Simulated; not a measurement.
## 1T-TiS2 monolayer in a perpendicular field

Aim: how the 1T-TiS2 monolayer screens a field along its normal, and what the field does to its bands. A positive field points along +c.

Method: plane-wave DFT, PBE-D3(BJ), built-in PAW.

This is a report of a sequence of runs, with most program output left out.

### Step 1. Starting point

The cell holds 3 atoms: 2 S and 1 Ti. Its edges and angles: a = 3.410 Å, b = 3.410 Å, c = 37.214 Å, α = 90.0°, β = 90.0°, γ = 120.0°. Vacuum lies along c.

As a file:

```cif
data_structure
_symmetry_space_group_name_H-M 'P 1'
_symmetry_Int_Tables_number 1
_cell_length_a 3.4100
_cell_length_b 3.4100
_cell_length_c 37.2139
_cell_angle_alpha 90.000
_cell_angle_beta 90.000
_cell_angle_gamma 120.000
_cell_volume 374.75
loop_
_atom_site_label
_atom_site_type_symbol
_atom_site_fract_x
_atom_site_fract_y
_atom_site_fract_z
_atom_site_occupancy
S1 S 0.66667 0.33333 0.45816 1
Ti2 Ti 0.00000 0.00000 0.50000 1
S3 S 0.33333 0.66667 0.54184 1
```

### Step 2. Relaxing the slab

The starting cell is a guess, so the in-plane lattice and the atoms are relaxed first, with the slab cut off from its images along the normal.

input.yaml

```yaml
crystal:
  lattice:
    - [3.41, 0.0, 0.0]
    - [-1.705, 2.9531466269, 0.0]
    - [0.0, 0.0, 37.2138828937]
  atoms:
    - { symbol: S, position: [0.6666666667, 0.3333333333, 0.4581623489] }
    - { symbol: Ti, position: [0.0, 0.0, 0.5] }
    - { symbol: S, position: [0.3333333333, 0.6666666667, 0.5418376511] }
  periodic: [true, true, false]
kpoints:
  mp_grid: { grid: [12, 12, 1] }
hamiltonian:
  xc: pbe
  dispersion: d3bj
scf:
  occupations: { method: fermi_dirac, width: 0.05 }
  convergence: { dr2_threshold: 1.0e-09 }
relax:
  f_tol: 0.004
  max_steps: 90
  cell: {}
output:
  write_potential: true
  write_density: true
  volumetric_format: npy
```

The run is started by

```bash
> dft run input.yaml --threads 2 --pin off --max-ram 3072MiB --backend cpu --events-out ev --progress --plain --runs-dir out
```

The job ended after 26 s (2 threads of Arm Neoverse V2, shared host; peak memory 0.58 GiB).

The steps of the relaxation:

```csv
step,energy less that of the first step (eV),largest force component (eV/Å),volume (Å³)
1,0.0000,1.5644,374.75
2,-0.1954,0.6449,376.26
3,-0.2363,0.0555,370.94
4,-0.2391,0.0240,367.44
5,-0.2394,0.0021,365.91
6*,-0.2393,0.0021,365.91
```

Relaxation steps marked * repeat the geometry before them on a plane-wave basis chosen anew for their cell, so energy and pressure can jump there.

The run keeps the 12 symmetry operations that it works with, so distortions that break them were not tested.

```csv
cell as run,before,after,change
a (Å),3.410,3.370,-1.2 %
b (Å),3.410,3.370,-1.2 %
```

The atoms that moved most (Å, along periodic axes as changes of fractional coordinates times the final cell, across vacuum about the mean position):

| atom | dx | dy | dz | length |
| --- | --- | --- | --- | --- |
| S1 | 0.000 | 0.000 | 0.125 | 0.125 |
| S3 | 0.000 | 0.000 | -0.125 | 0.125 |

Final coordinates:

```xyz
3
Lattice="3.3695 0.0000 0.0000 -1.6848 2.9181 0.0000 0.0000 0.0000 37.2139" Properties=species:S:1:pos:R:3
S     1.6848    0.9727   17.1753
Ti    0.0000    0.0000   18.6069
S     0.0000    1.9454   20.0386
```

This step gave:

```yaml
energy_at_zero_smearing: -4308.5143 eV
```

The lattice constant a goes from 3.410 to 3.370 Å.

### Step 3. Single point, field 0

A sawtooth potential applies the field, turning back in the middle of the vacuum. With the dipole correction the typed value is the field outside the slab. The induced dipole is small, so the SCF threshold is tight.

The cell differs from the one that the last finished run ended in (c 37.214 → 20.863 Å).

input.yaml

```yaml
crystal:
  lattice:
    - [3.3695370383, 0.0, 0.0]
    - [-1.6847685191, 2.9181046741, 0.0]
    - [0.0, 0.0, 20.863381886]
  atoms:
    - { symbol: S, position: [0.6666666667, 0.3333333333, 0.4313778106] }
    - { symbol: Ti, position: [0.0, 0.0, 0.5] }
    - { symbol: S, position: [0.3333333333, 0.6666666667, 0.5686221894] }
kpoints:
  mp_grid: { grid: [18, 18, 1] }
  band_path:
    path: [[0, 0, 0], [0.5, 0, 0], [0.33333333, 0.33333333, 0], [0, 0, 0]]
    npoints: 16
hamiltonian:
  xc: pbe
  dispersion: d3bj
scf:
  occupations: { method: fermi_dirac, width: 0.02585 }
  convergence: { dr2_threshold: 1.0e-10 }
efield:
  axis: 3
  dipole_correction: true
  ramp_position: 0.97
  ramp_width: 0.06
  amplitude: 0
output:
  dos: { projected: true, e_range: [-6, 5] }
  write_potential: true
  write_density: true
  volumetric_format: npy
  elf: true
```

Run time: 11 s. Hardware: 2 threads; peak memory 0.47 GiB.

Numbers from this step:

```yaml
energy_at_zero_smearing: -4308.5146 eV
work_function_upper_face: 5.742 eV
dipole_along_the_normal: -1.96e-6 e·Å
```

Running mean over a fixed 2.8 Å (it still follows the layers) of the planar mean; the ramp of the sawtooth is left out. The electron's electrostatic potential energy less the Fermi level by z:

z (Å), electron's electrostatic potential energy less the Fermi level (eV) and a bar from the least value:
```
     2.90       5.74 ##############################
     3.33       5.74 ##############################
     3.77       5.74 ##############################
     4.06       5.74 ##############################
     4.49       5.74 ##############################
     4.93       5.74 ##############################
     5.36       5.74 ##############################
     5.80       5.73 ##############################
     6.09       5.70 ##############################
     6.52       5.59 ##############################
     6.95       5.11 #############################
     7.39       3.72 #########################
     7.82       1.80 #####################
     8.26      -0.15 #################
     8.55      -1.42 ##############
     8.98      -3.63 #########
     9.42      -5.81 ####
     9.85      -7.05 #
    10.29      -7.35 
    10.58      -7.35 
    11.01      -7.05 #
    11.45      -5.81 ####
    11.88      -3.63 #########
    12.32      -1.42 ##############
    12.61      -0.15 #################
    13.04       1.80 #####################
    13.47       3.72 #########################
    13.91       5.11 #############################
    14.34       5.59 ##############################
    14.78       5.70 ##############################
    15.07       5.73 ##############################
    15.50       5.74 ##############################
    15.94       5.74 ##############################
    16.37       5.74 ##############################
    16.81       5.74 ##############################
    17.10       5.74 ##############################
    17.53       5.74 ##############################
    17.97       5.74 ##############################
```

The density of states has structure finer than the step of the table below, so its rows give means over 0.25 eV, whole bins alone (the curve runs from -6 to 2.02 eV). Peaks (eV: height): -4.130: 10.1, -3.790: 5.04, -2.800: 17.2, -2.660: 9.78, -1.970: 6.44, 1.580: 12.3, 1.910: 10.4.

The density of states by energy, zero at the Fermi level; means over each step:

energy (eV), density of states (states/eV a cell) and a bar:
```
    -5.50        0.0 
    -5.25        0.6 ###
    -5.00        1.0 ####
    -4.75        1.3 ######
    -4.50        2.1 #########
    -4.25        4.3 ##################
    -4.00        3.3 ##############
    -3.75        2.2 #########
    -3.50        0.8 ###
    -3.25        2.8 ############
    -3.00        3.6 ###############
    -2.75        7.1 ##############################
    -2.50        3.3 ##############
    -2.25        1.8 #######
    -2.00        3.2 #############
    -1.75        2.3 ##########
    -1.50        2.8 ############
    -1.25        2.5 ##########
    -1.00        2.0 ########
    -0.75        0.6 ##
    -0.50        0.3 #
    -0.25        0.2 #
     0.00        0.4 ##
     0.25        1.4 ######
     0.50        2.0 #########
     0.75        2.9 ############
     1.00        1.6 #######
     1.25        1.9 ########
     1.50        5.5 #######################
     1.75        4.4 ###################
```

Projected DOS per atom over height of the atomic layer and energy from the Fermi level. Layers: S Ti S from below.

Values in states/eV, 22 rows by 3 columns, each cell a mean:
```
0.36 4.35 0.36
0.51 3.98 0.51
0.18 1.19 0.18
0.24 2.19 0.24
0.16 1.24 0.16
0.08 0.34 0.08
0.09 0.07 0.09
0.22 0.15 0.22
0.92 0.21 0.92
1.21 0.36 1.21
1.17 0.35 1.17
0.84 0.36 0.84
1.37 1.47 1.37
1.70 1.47 1.70
0.84 0.64 0.84
0.51 0.38 0.51
1.64 0.78 1.64
1.05 0.66 1.05
0.51 0.41 0.51
0.33 0.30 0.33
0.01 0.01 0.01
0.00 0.00 0.00
```
Columns: height of the atomic layer (Å) from 9 to 11.9; rows upwards: energy from the Fermi level (eV) from -5.96 to 1.96.

Electronic bands along the path, in eV, zero at the Fermi level:

| point | band 9 | band 10 | band 11 | band 12 | band 13 | band 14 | band 15 | band 16 |
| --- | --- | --- | --- | --- | --- | --- | --- | --- |
| Γ | -2.72 | -1.51 | 0.10 | 0.10 | 0.49 | 0.49 | 1.06 | 3.69 |
| halfway | -2.94 | -2.58 | -1.16 | -1.11 | 0.37 | 1.55 | 1.76 | 2.98 |
| M | -2.92 | -2.72 | -1.97 | -1.33 | 0.02 | 1.58 | 2.00 | 3.68 |
| halfway | -2.99 | -2.84 | -2.39 | -2.06 | 0.75 | 1.65 | 1.84 | 3.14 |
| K | -4.09 | -2.71 | -2.46 | -2.46 | 1.24 | 1.67 | 1.67 | 3.30 |
| halfway | -3.29 | -2.46 | -2.05 | -1.12 | 0.81 | 1.32 | 1.90 | 2.88 |
| Γ | -2.72 | -1.51 | 0.10 | 0.10 | 0.49 | 0.49 | 1.06 | 3.69 |

ELF in the ca plane at fractional y = 0.000, with atoms of Ti within 0.2 Å of it. It is the smooth field of the valence electrons, not physical close to the nuclei.

Ten even steps from '0' (0.00) to '9' (0.80), each cell a mean:
```
00000000000000000001114637411100000000000000
00000000000000000124432565235421000000000000
00000000000000002468874112488863100000000000
00000000000000013689997324899986310000000000
00000000000000014799998425899997410000000000
00000000000000013579986212699975210000000000
00000000000000001246752333357642000000000000
00000000000000000012213767312210000000000000
00000000000000000000005505400000000000000000
```
Columns run along c (16.0 Å, from fractional 0.08 to 0.85 of the cell), rows up along a (3.4 Å). Atoms in or near the plane, at fractional coordinates: Ti at (0.50, 0.00).

Valence density in the ca plane at fractional y = 0.000, with atoms of Ti within 0.2 Å of it. It is the smooth field of the valence electrons, not physical close to the nuclei.

Ten steps, logarithmic in the rise over the least value, from '0' (0.00 × 1e0 e/Å³) to '9' (9.76 × 1e0 e/Å³), each cell a mean:
```
00000000000000000001126898521100000000000000
00000000000000000011224676322110000000000000
00000000000000000012333333333210000000000000
00000000000000000123333222333321000000000000
00000000000000000123333222333321000000000000
00000000000000000123333222333210000000000000
00000000000000000012223454322210000000000000
00000000000000000001125787421100000000000000
00000000000000000001126999621100000000000000
```
Columns run along c (16.0 Å, from fractional 0.08 to 0.85 of the cell), rows up along a (3.4 Å). Atoms in or near the plane, at fractional coordinates: Ti at (0.50, 0.00).

Electrostatic potential energy in the ca plane at fractional y = 0.000, with atoms of Ti within 0.2 Å of it. With pseudopotentials it is smooth inside the atoms' cores, unlike the true potential.

Ten even steps from '0' (-31 eV) to '9' (4 eV), each cell a mean:
```
99999999999999999999861000268999999999999999
99999999999999999999874101578999999999999999
99999999999999999998887656788899999999999999
99999999999999999998778888877899999999999999
99999999999999999987778888877789999999999999
99999999999999999998777777877899999999999999
99999999999999999999876324688999999999999999
99999999999999999999872000378999999999999999
99999999999999999999860000168999999999999999
```
Columns run along c (16.0 Å, from fractional 0.08 to 0.85 of the cell; values clipped at the 3rd and 97th percentile), rows up along a (3.4 Å). Atoms in or near the plane, at fractional coordinates: Ti at (0.50, 0.00).

The work function of the upper face is 5.74 eV.

### Step 4. Atoms held, field 0.1 V/Å

Edit input.yaml of step 3 so:

```diff
@@ -25,5 +25,4 @@
   ramp_width: 0.06
-  amplitude: 0
+  amplitude: 0.1
 output:
-  dos: { projected: true, e_range: [-6, 5] }
   write_potential: true
@@ -31,2 +30 @@
   volumetric_format: npy
-  elf: true
```

Elapsed: 12 s, on 2 threads; peak memory 0.44 GiB; 23 s of CPU time.

The dipole is 0.0263 e·Å.

### Step 5. Atoms held, field -0.1 V/Å

Edit input.yaml of step 4 so:

```diff
@@ -25,3 +25,3 @@
   ramp_width: 0.06
-  amplitude: 0.1
+  amplitude: -0.1
 output:
```

Run time: 12 s. Hardware: 2 threads; peak memory 0.45 GiB; 22 s of CPU time.

The dipole is -0.0263 e·Å.

### Step 6. Response, atoms held

This step: plane-wave DFT, PBE-D3(BJ), built-in PAW; response to a field along the normal, atoms held.

The dipoles give the slope, and the difference of two potentials shows where the field is screened.

Numbers from this step:

| Item | Value |
| --- | --- |
| equivalent conductor thickness p/(ε₀AE) | 4.845 Å |
| distance between the outer atoms | 2.863 Å |

Dipole of the cell against applied field:

```
applied field (V/Å)  dipole of the cell (e·Å)
            -0.1000                   -0.0263
             0.0000                   -2.0e-6
             0.1000                    0.0263
```

Local field over the applied field, running mean. From the potentials at -0.1 and 0.1 V/Å; running mean over 2.5 Å. The local field over applied field by z:

```csv
z (Å),local field over applied field
4.5,0.999
5.0,0.997
5.5,0.992
6.0,0.975
6.5,0.931
7.0,0.832
7.5,0.675
8.0,0.496
8.5,0.316
9.0,0.168
9.5,0.0797
10.0,0.0434
10.5,0.0351
11.0,0.0498
11.5,0.0975
12.0,0.203
12.5,0.364
13.0,0.545
13.5,0.722
14.0,0.866
14.5,0.948
15.0,0.982
15.5,0.994
16.0,0.998
16.5,0.999
```

Electrons, planar mean, per unit field. Table of induced electron density by z:

```csv
z (Å),induced electron density (e/Å³ per V/Å)
4.5,2.9e-6
5.0,1.0e-5
5.5,3.3e-5
6.0,1.1e-4
6.5,3.2e-4
7.0,9.1e-4
7.5,0.00223
8.0,0.00379
8.5,0.00255
9.0,5.5e-4
9.5,4.7e-4
10.0,-7.4e-4
10.5,1.4e-4
11.0,5.8e-4
11.5,-6.9e-4
12.0,-7.1e-4
12.5,-0.00328
13.0,-0.00349
13.5,-0.00178
14.0,-6.9e-4
14.5,-2.4e-4
15.0,-7.9e-5
15.5,-2.4e-5
16.0,-7.2e-6
16.5,-2.1e-6
```

By hand: between -0.1 and 0.1 V/Å the dipole changes by 0.05266 e·Å, a slope of 0.2633 e·Å²/V. A perfect conductor of thickness t has p = ε₀AEt, so t = 180.95 × 0.2633 / 9.833 = 4.85 Å (e/ε₀ = 180.95 V·Å, A in Å²).

The induced dipole is that of a conductor 4.85 Å thick.

### Step 7. Outcome

```yaml
gap_without_field: none
work_function_upper_face: 5.74 eV
equivalent_conductor_thickness_atoms_held: 4.85 Å
```

In words: The induced dipole equals that of a perfect conductor 4.85 Å thick, while the outer atoms lie 2.86 Å apart. There is no gap over 0.03 eV, with or without the field. The main runs have no spin polarisation; a magnetic state could lie lower and would change these results.

[Logs are printed without paths, hosts, clocks, repeated set-up lines and the standing remarks that a program may print on its own settings, such as how far it seeks lower states.]

[Hosts, paths, dates, database ids (printed as entryN), source tags and the programs' standing remarks are cut or masked in the printed files.]

[Maps of the electrostatic potential energy from the program leave out the sawtooth potential of an applied field or a dipole correction, so their vacuum need not be flat; planar profiles and work functions include it.]

[The density of states shown here was stored with 400 of the rows of the run's finer table, so its peaks can read low, often by over a quarter, or be missed, and its means over a window can be off by a tenth or more.]
